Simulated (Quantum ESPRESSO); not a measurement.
# Strain and the band edges of KAgCl2 (invented, started as alpha-NaFeO2)

Aim: how do the band edges of KAgCl2 (invented, started as alpha-NaFeO2) move and split under small strains? The cell was relaxed beforehand at this level; its volume lies 10.5 % under that of the starting entry.

Main program and level: Quantum ESPRESSO 7.5; DFT PBE, scalar-relativistic, plane waves, GBRV ultrasoft pseudopotentials.

## Step 1: Starting point

The structure is trigonal, space group R-3m (No. 166). Conventional cell: a = 4.231 Å, b = 4.231 Å, c = 20.139 Å, α = 90.00°, β = 90.00°, γ = 120.00°. Nearest to K lie 6 Cl at 3.10 Å. Nearest to Ag lie 6 Cl at 2.84 Å. Nearest to Cl lie 3 Ag at 2.84 Å and 3 K at 3.10 Å. Farther neighbours and most contacts between anions are not listed.

## Step 2: Ground state

The self-consistent density of the unstrained cell, on which its band runs build.

Input file scf.in:

```
&CONTROL
  calculation = 'scf'
  prefix      = 'x'
  outdir      = './tmp'
  pseudo_dir  = './pseudo'
  tprnfor     = .true.
  tstress     = .true.
/
&SYSTEM
  ibrav       = 0
  nat         = 4
  ntyp        = 3
  ecutwfc     = 40.0
  ecutrho     = 240.0
  occupations = 'fixed'
  nbnd        = 23
/
&ELECTRONS
  conv_thr         = 1.0d-12
  mixing_beta      = 0.7
  electron_maxstep = 100
/
ATOMIC_SPECIES
 K      39.0983  K.upf
 Ag    107.8682  Ag.upf
 Cl     35.4500  Cl.upf
CELL_PARAMETERS angstrom
     2.115477599    1.221371561    6.713040759
    -2.115477599    1.221371561    6.713040759
     0.000000000   -2.442743122    6.713040759
ATOMIC_POSITIONS crystal
 K      0.000000000   0.000000000   0.000000000
 Ag     0.500000000   0.500000000   0.500000000
 Cl     0.238412762   0.238412762   0.238412762
 Cl     0.761587238   0.761587238   0.761587238
K_POINTS automatic
 6 6 6 0 0 0
```

On the command line:

```
$ OMP_NUM_THREADS=1 mpirun -n 4 pw.x -nk 4 -in scf.in > scf.out
```

The program printed:

```text
Program PWSCF v.7.5

     This program is part of the open-source Quantum ESPRESSO suite
     for quantum simulation of materials; please cite
         "P. Giannozzi et al., J. Phys.:Condens. Matter 21 395502 (2009);
         "P. Giannozzi et al., J. Phys.:Condens. Matter 29 465901 (2017);
         "P. Giannozzi et al., J. Chem. Phys. 152 154105 (2020);
     in publications or presentations arising from this work. More details at

     Message from routine setup:
[...]
Computing stress (Cartesian axis) and pressure

     negative rho (up, down):  2.952E-02 0.000E+00
          total   stress  (Ry/bohr**3)                   (kbar)     P=       -2.06
  -0.00001204  -0.00000000  -0.00000000           -1.77       -0.00       -0.00
   0.00000000  -0.00001204   0.00000000            0.00       -1.77        0.00
   0.00000000   0.00000000  -0.00001801            0.00        0.00       -2.65

     Writing all to output data dir ./tmp/x.save/ :
     XML data file, charge density, pseudopotentials, collected wavefunctions

   JOB DONE.
[key lines of the parts left out:]
!    total energy              =    -419.53761225 Ry
convergence has been achieved in  16 iterations
```

Run time: 39 s. Hardware: 4 MPI ranks of Intel Xeon Platinum 8559C (Emerald Rapids), shared host; peak memory 0.15 GiB; 2.6 min of CPU time.

Numbers from this step:

| Property | Result |
| --- | --- |
| free energy | -5708.1000 eV |
| energy per atom | -1427.0250 eV |
| volume per atom | 26.02 Å³ |
| pressure | -0.2063 GPa |
| gap on the ground-state mesh | 2.553 eV |

At this level the gap is 2.55 eV on the k-mesh of the self-consistent run, which can miss the band edges.

## Step 3: Curvature at the band edges

The curvature is taken from levels at small steps around each extremum, in 13 directions and at two step lengths.

Input file bands.in:

```
&CONTROL
  verbosity = 'high'
  calculation = 'bands'
  prefix      = 'x'
  outdir      = './tmp'
  pseudo_dir  = './pseudo'
/
&SYSTEM
  nbnd = 31
  ibrav       = 0
  nat         = 4
  ntyp        = 3
  ecutwfc     = 40.0
  ecutrho     = 240.0
  occupations = 'fixed'
/
&ELECTRONS
  diago_full_acc = .true.
  diago_thr_init = 1.0d-9
  conv_thr         = 1.0d-12
  mixing_beta      = 0.7
  electron_maxstep = 100
/
ATOMIC_SPECIES
 K      39.0983  K.upf
 Ag    107.8682  Ag.upf
 Cl     35.4500  Cl.upf
CELL_PARAMETERS angstrom
     2.115477599    1.221371561    6.713040759
    -2.115477599    1.221371561    6.713040759
     0.000000000   -2.442743122    6.713040759
ATOMIC_POSITIONS crystal
 K      0.000000000   0.000000000   0.000000000
 Ag     0.500000000   0.500000000   0.500000000
 Cl     0.238412762   0.238412762   0.238412762
 Cl     0.761587238   0.761587238   0.761587238
K_POINTS crystal
 159
   0.000000000  0.000000000  0.000000000 1
   0.002693510 -0.002693510  0.000000000 1
   0.001555099  0.001555099 -0.003110197 1
   0.008547309  0.008547309  0.008547309 1
   0.003004220 -0.000804978 -0.002199241 1
   0.000804978 -0.003004220  0.002199241 1
   0.007948459  0.004139261  0.006043860 1
  -0.004139261 -0.007948459 -0.006043860 1
      [... 151 more points cut here ...]
```

On the command line:

```
$ OMP_NUM_THREADS=1 mpirun -n 4 pw.x -nk 4 -in bands.in > bands.out
```

The program printed:

```text
[banner, memory and clock lines left out]
Program PWSCF v.7.5

     Atomic positions and unit cell read from directory:
     ./tmp/x.save/

     Message from routine setup:
     using ibrav=0 with symmetry is DISCOURAGED, use correct ibrav instead

     G-vector sticks info

     bravais-lattice index     =            0
     lattice parameter (alat)  =      13.4996  a.u.
     unit-cell volume          =     702.3011 (a.u.)^3
     number of atoms/cell      =            4
     number of atomic types    =            3
     number of electrons       =        42.00
[...]
12.2625  12.2630  12.9178  12.9204  13.4492  13.4493  13.8021

          k =-0.0000 0.0000 0.0091 (  2959 PWs)   bands (ev):

[...]
12.2628  12.2628  12.9184  12.9184  13.4513  13.4513  13.8006

     [... levels at further points cut ...]
          k = 0.0525 0.9223-0.2299 (  2998 PWs)   bands (ev):

[...]
-7.6458  -7.5371   1.1056   1.5891   1.6708   1.8683   2.2831   2.3606
     2.9043   3.0370   3.1498   4.1039   4.3246   9.0499  10.0372  11.2847
    12.2609  13.0711  13.1795  13.4170  13.7609  14.2701  15.1935

     XML data file, pseudopotentials, collected wavefunctions
```

The job ended after 1.8 min (4 MPI ranks; peak memory 0.12 GiB; 7.1 min of CPU time).

Numbers from this step:

| Quantity | Value |
| --- | --- |
| gap | 2.553 eV |
| least direct gap at the extrema | 2.661 eV |

Principal masses from central differences at 0.008 and 0.03 1/Å; none where several bands meet, where no mass tensor could be fitted or where the gap at the point is too small for a parabola; 0.04 and 0.08 1/Å away from Γ, extrapolated to zero step, since the plane-wave count jumps with k. Band extrema:

| band | point | k1 | k2 | k3 | valleys in the zone | degeneracy | E - E_VBM (eV) | direct gap there (eV) | m1 (m_e) | m2 (m_e) | m3 (m_e) | DOS mass of one valley (m_e) | conductivity mass (m_e) | non-parabolicity (1/eV) |
| --- | --- | --- | --- | --- | --- | --- | --- | --- | --- | --- | --- | --- | --- | --- |
| conduction | Γ | 0 | 0 | 0 | 1 | 1 | 2.553 | 2.661 | 0.378 | 0.378 | 0.432 | 0.395 | 0.395 | - |
| valence | T | -0.5 | -0.5 | 0.5 | 1 | 2 | 0 | 3.525 | - | - | - | - | - | - |
| valence | L | 0 | 0 | 0.5 | 3 | 1 | -0.0791 | 4.731 | 1.03 | 3.44 | 26.7 | 4.55 | 2.3 | - |

The refined gap is 2.553 eV, within a few meV of the value on the ground-state mesh.

## Step 4: Ground state of the strained cell: uniform, +1 %

Uniform scaling of the cell gives the volume potentials and the stiffness against it.

The cell differs from the one that the last finished run ended in (a 7.144 → 7.215 Å, b 7.144 → 7.215 Å, c 7.144 → 7.215 Å).

Input file relax.in:

```
&CONTROL
  calculation   = 'relax'
  prefix        = 'x'
  outdir        = './tmp'
  pseudo_dir    = './pseudo'
  tprnfor       = .true.
  tstress       = .true.
  forc_conv_thr = 1.5d-04
  etot_conv_thr = 1.0d-06
  nstep         = 40
/
&SYSTEM
  ibrav       = 0
  nat         = 4
  ntyp        = 3
  ecutwfc     = 40.0
  ecutrho     = 240.0
  occupations = 'fixed'
  nbnd        = 23
/
&ELECTRONS
  conv_thr         = 1.0d-10
  mixing_beta      = 0.7
  electron_maxstep = 100
/
&IONS
/
ATOMIC_SPECIES
 K      39.0983  K.upf
 Ag    107.8682  Ag.upf
 Cl     35.4500  Cl.upf
CELL_PARAMETERS angstrom
     2.136632375    1.233585277    6.780171167
    -2.136632375    1.233585277    6.780171167
     0.000000000   -2.467170553    6.780171167
ATOMIC_POSITIONS crystal
 K      0.000000000   0.000000000   0.000000000
 Ag     0.500000000   0.500000000   0.500000000
 Cl     0.238412762   0.238412762   0.238412762
 Cl     0.761587238   0.761587238   0.761587238
K_POINTS automatic
 6 6 6 0 0 0
```

On the command line:

```
$ OMP_NUM_THREADS=1 mpirun -n 4 pw.x -nk 4 -in relax.in > relax.out
```

The program printed:

```text
[banner, memory and clock lines left out]
Program PWSCF v.7.5

     Message from routine setup:
     using ibrav=0 with symmetry is DISCOURAGED, use correct ibrav instead

     G-vector sticks info

     bravais-lattice index     =            0
     lattice parameter (alat)  =      13.6346  a.u.
     unit-cell volume          =     723.5816 (a.u.)^3
     number of atoms/cell      =            4
     number of atomic types    =            3
     number of electrons       =        42.00
[...]
bfgs converged in   7 scf cycles and   6 bfgs steps
     (criteria: energy <  1.0E-06 Ry, force <  1.5E-04 Ry/Bohr)

     End of BFGS Geometry Optimization

     Final energy             =    -419.5376675317 Ry

     File ./tmp/x.bfgs deleted, as requested
Begin final coordinates

ATOMIC_POSITIONS (crystal)
[...]
Cl               0.2381970359        0.2381970359        0.2381970359
Cl               0.7618029641        0.7618029641        0.7618029641
End final coordinates

     XML data file, charge density, pseudopotentials, collected wavefunctions
[key lines of the parts left out:]
!    total energy              =    -419.53766753 Ry
convergence has been achieved in   8 iterations
```

It took 2.1 min on 4 MPI ranks; peak memory 0.18 GiB; 8.2 min of CPU time.

No atom moved by 0.005 Å in the relaxation.

## Step 5: Strained cell: uniform, +1 %

The levels at the band extrema in this cell.

Input file bands.in:

```
&CONTROL
  verbosity = 'high'
  calculation   = 'bands'
  prefix        = 'x'
  outdir        = './tmp'
  pseudo_dir    = './pseudo'
/
&SYSTEM
  nbnd = 29
  ibrav       = 0
  nat         = 4
  ntyp        = 3
  ecutwfc     = 40.0
  ecutrho     = 240.0
  occupations = 'fixed'
/
&ELECTRONS
  diago_full_acc = .true.
  diago_thr_init = 1.0d-9
  conv_thr         = 1.0d-10
  mixing_beta      = 0.7
  electron_maxstep = 100
/
ATOMIC_SPECIES
 K      39.0983  K.upf
 Ag    107.8682  Ag.upf
 Cl     35.4500  Cl.upf
CELL_PARAMETERS angstrom
     2.136632375    1.233585277    6.780171167
    -2.136632375    1.233585277    6.780171167
     0.000000000   -2.467170553    6.780171167
ATOMIC_POSITIONS crystal
 K      0.000000000   0.000000000   0.000000000
 Ag     0.500000000   0.500000000   0.500000000
 Cl     0.238197036   0.238197036   0.238197036
 Cl     0.761802964   0.761802964   0.761802964
K_POINTS crystal
 2
   0.000000000  0.000000000  0.000000000 1
   0.500000000  0.500000000  0.500000000 1
```

On the command line:

```
$ OMP_NUM_THREADS=1 mpirun -n 4 pw.x -nk 4 -in bands.in > bands.out
```

The program printed:

```text
[banner, memory and clock lines left out]
Program PWSCF v.7.5

     Atomic positions and unit cell read from directory:
     ./tmp/x.save/

     Message from routine setup:
     using ibrav=0 with symmetry is DISCOURAGED, use correct ibrav instead

     Message from routine divide_et_impera:
     suboptimal parallelization: some nodes have no k-points

     G-vector sticks info

     bravais-lattice index     =            0
     lattice parameter (alat)  =      13.6346  a.u.
     unit-cell volume          =     723.5816 (a.u.)^3
     number of atoms/cell      =            4
[...]
-84.9291 -48.4763 -48.4350 -48.4350 -24.5004  -9.7010  -9.5791  -7.9578
    -7.9578  -7.7793   0.8268   1.2421   1.2421   2.5842   2.5842   2.6508
     2.6508   2.8217   2.8898   3.9742   3.9742   6.5905   9.4553  10.6983
    11.9411  11.9411  12.5668  12.5668  13.0936

          k = 0.0000 0.0000 0.5321 (  3098 PWs)   bands (ev):

   -84.9291 -48.4765 -48.4350 -48.4350 -24.5004  -9.8086  -9.4507  -7.9580
    -7.9580  -7.8047   1.1280   1.2872   1.2872   2.2352   2.5241   2.5241
     2.5868   2.5868   2.9160   4.0721   4.0721   7.5259   8.7842  10.2928
    11.6181  11.6181  12.2498  12.2498  13.9934

     XML data file, pseudopotentials, collected wavefunctions
```

Wall time 4.7 s (4 MPI ranks); peak memory 0.18 GiB.

From the highest filled level of the list; bands 1 to 21 are filled. Levels at the listed points:

| k1 | k2 | k3 | band 19 (eV) | band 20 (eV) | band 21 (eV) | band 22 (eV) | band 23 (eV) | band 24 (eV) |
| --- | --- | --- | --- | --- | --- | --- | --- | --- |
| 0 | 0 | 0 | -1.182 | -0.0979 | -0.0979 | 2.518 | 5.383 | 6.626 |
| 0.5 | 0.5 | 0.5 | -1.156 | 0 | 0 | 3.454 | 4.712 | 6.221 |

## Step 6: Ground state of the strained cell: uniform, -1 %

The opposite sign, so that central differences cancel the even orders.

The cell differs from the one that the last finished run ended in (a 7.215 → 7.072 Å, b 7.215 → 7.072 Å, c 7.215 → 7.072 Å).

relax.in, as its differences from that of step 4:

```diff
@@ -32,5 +32,5 @@
 CELL_PARAMETERS angstrom
-     2.136632375    1.233585277    6.780171167
-    -2.136632375    1.233585277    6.780171167
-     0.000000000   -2.467170553    6.780171167
+     2.094322823    1.209157846    6.645910351
+    -2.094322823    1.209157846    6.645910351
+     0.000000000   -2.418315691    6.645910351
 ATOMIC_POSITIONS crystal
```

On the command line:

```
$ OMP_NUM_THREADS=1 mpirun -n 4 pw.x -nk 4 -in relax.in > relax.out
```

The program printed:

```text
[banner, memory and clock lines left out]
Program PWSCF v.7.5

     Message from routine setup:
     using ibrav=0 with symmetry is DISCOURAGED, use correct ibrav instead

     G-vector sticks info

     bravais-lattice index     =            0
     lattice parameter (alat)  =      13.3646  a.u.
     unit-cell volume          =     681.4421 (a.u.)^3
     number of atoms/cell      =            4
     number of atomic types    =            3
     number of electrons       =        42.00
[...]
bfgs converged in   7 scf cycles and   6 bfgs steps
     (criteria: energy <  1.0E-06 Ry, force <  1.5E-04 Ry/Bohr)

     End of BFGS Geometry Optimization

     Final energy             =    -419.5363086910 Ry

     File ./tmp/x.bfgs deleted, as requested
Begin final coordinates

ATOMIC_POSITIONS (crystal)
[...]
Cl               0.2386337871        0.2386337871        0.2386337871
Cl               0.7613662129        0.7613662129        0.7613662129
End final coordinates

     XML data file, charge density, pseudopotentials, collected wavefunctions
[key lines of the parts left out:]
!    total energy              =    -419.53630869 Ry
convergence has been achieved in   8 iterations
```

The job ended after 1.8 min (4 MPI ranks; peak memory 0.18 GiB; 7.4 min of CPU time).

No atom moved by 0.005 Å in the relaxation.

## Step 7: Strained cell: uniform, -1 %

bands.in, as its differences from that of step 5:

```diff
@@ -28,5 +28,5 @@
 CELL_PARAMETERS angstrom
-     2.136632375    1.233585277    6.780171167
-    -2.136632375    1.233585277    6.780171167
-     0.000000000   -2.467170553    6.780171167
+     2.094322823    1.209157846    6.645910351
+    -2.094322823    1.209157846    6.645910351
+     0.000000000   -2.418315691    6.645910351
 ATOMIC_POSITIONS crystal
@@ -34,4 +34,4 @@
  Ag     0.500000000   0.500000000   0.500000000
- Cl     0.238197036   0.238197036   0.238197036
- Cl     0.761802964   0.761802964   0.761802964
+ Cl     0.238633787   0.238633787   0.238633787
+ Cl     0.761366213   0.761366213   0.761366213
 K_POINTS crystal
```

On the command line:

```
$ OMP_NUM_THREADS=1 mpirun -n 4 pw.x -nk 4 -in bands.in > bands.out
```

The program printed:

```text
[banner, memory and clock lines left out]
Program PWSCF v.7.5

     Atomic positions and unit cell read from directory:
     ./tmp/x.save/

     Message from routine setup:
     using ibrav=0 with symmetry is DISCOURAGED, use correct ibrav instead

     Message from routine divide_et_impera:
     suboptimal parallelization: some nodes have no k-points

     G-vector sticks info

     bravais-lattice index     =            0
     lattice parameter (alat)  =      13.3646  a.u.
     unit-cell volume          =     681.4421 (a.u.)^3
     number of atoms/cell      =            4
[...]
-84.3190 -47.8671 -47.8264 -47.8264 -23.7822  -9.2542  -9.1129  -7.2382
    -7.2382  -7.0406   1.2135   1.6855   1.6855   3.1704   3.1704   3.1967
     3.1967   3.3848   3.5019   4.6539   4.6539   7.3659  10.1176  11.4901
    12.5953  12.5953  13.2866  13.2866  13.8171

          k = 0.0000 0.0000 0.5321 (  2828 PWs)   bands (ev):

   -84.3190 -47.8664 -47.8260 -47.8260 -23.7821  -9.3787  -8.9632  -7.2376
    -7.2376  -7.0704   1.5539   1.7396   1.7396   2.7347   3.0459   3.0459
     3.1741   3.1741   3.5289   4.7735   4.7735   8.3746   9.5469  10.9424
    12.2450  12.2450  12.9364  12.9364  14.7618

     XML data file, pseudopotentials, collected wavefunctions
```

Wall time 4.2 s (4 MPI ranks); peak memory 0.18 GiB.

From the highest filled level of the list; bands 1 to 21 are filled. Levels at the listed points:

| k1 | k2 | k3 | band 19 (eV) | band 20 (eV) | band 21 (eV) | band 22 (eV) | band 23 (eV) | band 24 (eV) |
| --- | --- | --- | --- | --- | --- | --- | --- | --- |
| 0 | 0 | 0 | -1.272 | -0.1196 | -0.1196 | 2.592 | 5.344 | 6.717 |
| 0.5 | 0.5 | 0.5 | -1.245 | 0 | 0 | 3.601 | 4.773 | 6.169 |

## Step 8: Ground state of the strained cell: along z, +1 %

A stretch along z gives the potentials and stresses for that axis.

The cell differs from the one that the last finished run ended in (a 7.072 → 7.207 Å, b 7.072 → 7.207 Å, c 7.072 → 7.207 Å, α 34.5 → 34.1°, β 34.5 → 34.1°, γ 34.5 → 34.1°).

relax.in, as its differences from that of step 6:

```diff
@@ -32,5 +32,5 @@
 CELL_PARAMETERS angstrom
-     2.094322823    1.209157846    6.645910351
-    -2.094322823    1.209157846    6.645910351
-     0.000000000   -2.418315691    6.645910351
+     2.115477599    1.221371561    6.780171167
+    -2.115477599    1.221371561    6.780171167
+     0.000000000   -2.442743122    6.780171167
 ATOMIC_POSITIONS crystal
```

On the command line:

```
$ OMP_NUM_THREADS=1 mpirun -n 4 pw.x -nk 4 -in relax.in > relax.out
```

The program printed:

```text
[banner, memory and clock lines left out]
Program PWSCF v.7.5

     Message from routine setup:
     using ibrav=0 with symmetry is DISCOURAGED, use correct ibrav instead

     G-vector sticks info

     bravais-lattice index     =            0
     lattice parameter (alat)  =      13.6188  a.u.
     unit-cell volume          =     709.3241 (a.u.)^3
     number of atoms/cell      =            4
     number of atomic types    =            3
     number of electrons       =        42.00
[...]
(criteria: energy <  1.0E-06 Ry, force <  1.5E-04 Ry/Bohr)

     End of BFGS Geometry Optimization

     Final energy             =    -419.5377040911 Ry
Begin final coordinates

ATOMIC_POSITIONS (crystal)
K                0.0000000000        0.0000000000        0.0000000000
Ag               0.5000000000        0.5000000000        0.5000000000
Cl               0.2384127620        0.2384127620        0.2384127620
Cl               0.7615872380        0.7615872380        0.7615872380
End final coordinates

     XML data file, charge density, pseudopotentials, collected wavefunctions
[key lines of the parts left out:]
!    total energy              =    -419.53770409 Ry
convergence has been achieved in  14 iterations
```

Wall time 31 s (4 MPI ranks); peak memory 0.18 GiB; 2.1 min of CPU time.

No atom moved by 0.005 Å in the relaxation.

(Continued in part 2 of 2.)

[Launcher and loader lines and one remark on files are left out of these logs.]

[Logs are printed without paths, hosts, clocks, repeated set-up lines and the standing remarks that a program may print on its own settings, such as how far it seeks lower states.]

[Hosts, paths, dates, database ids (printed as entryN), source tags and the programs' standing remarks are cut or masked in the printed files.]
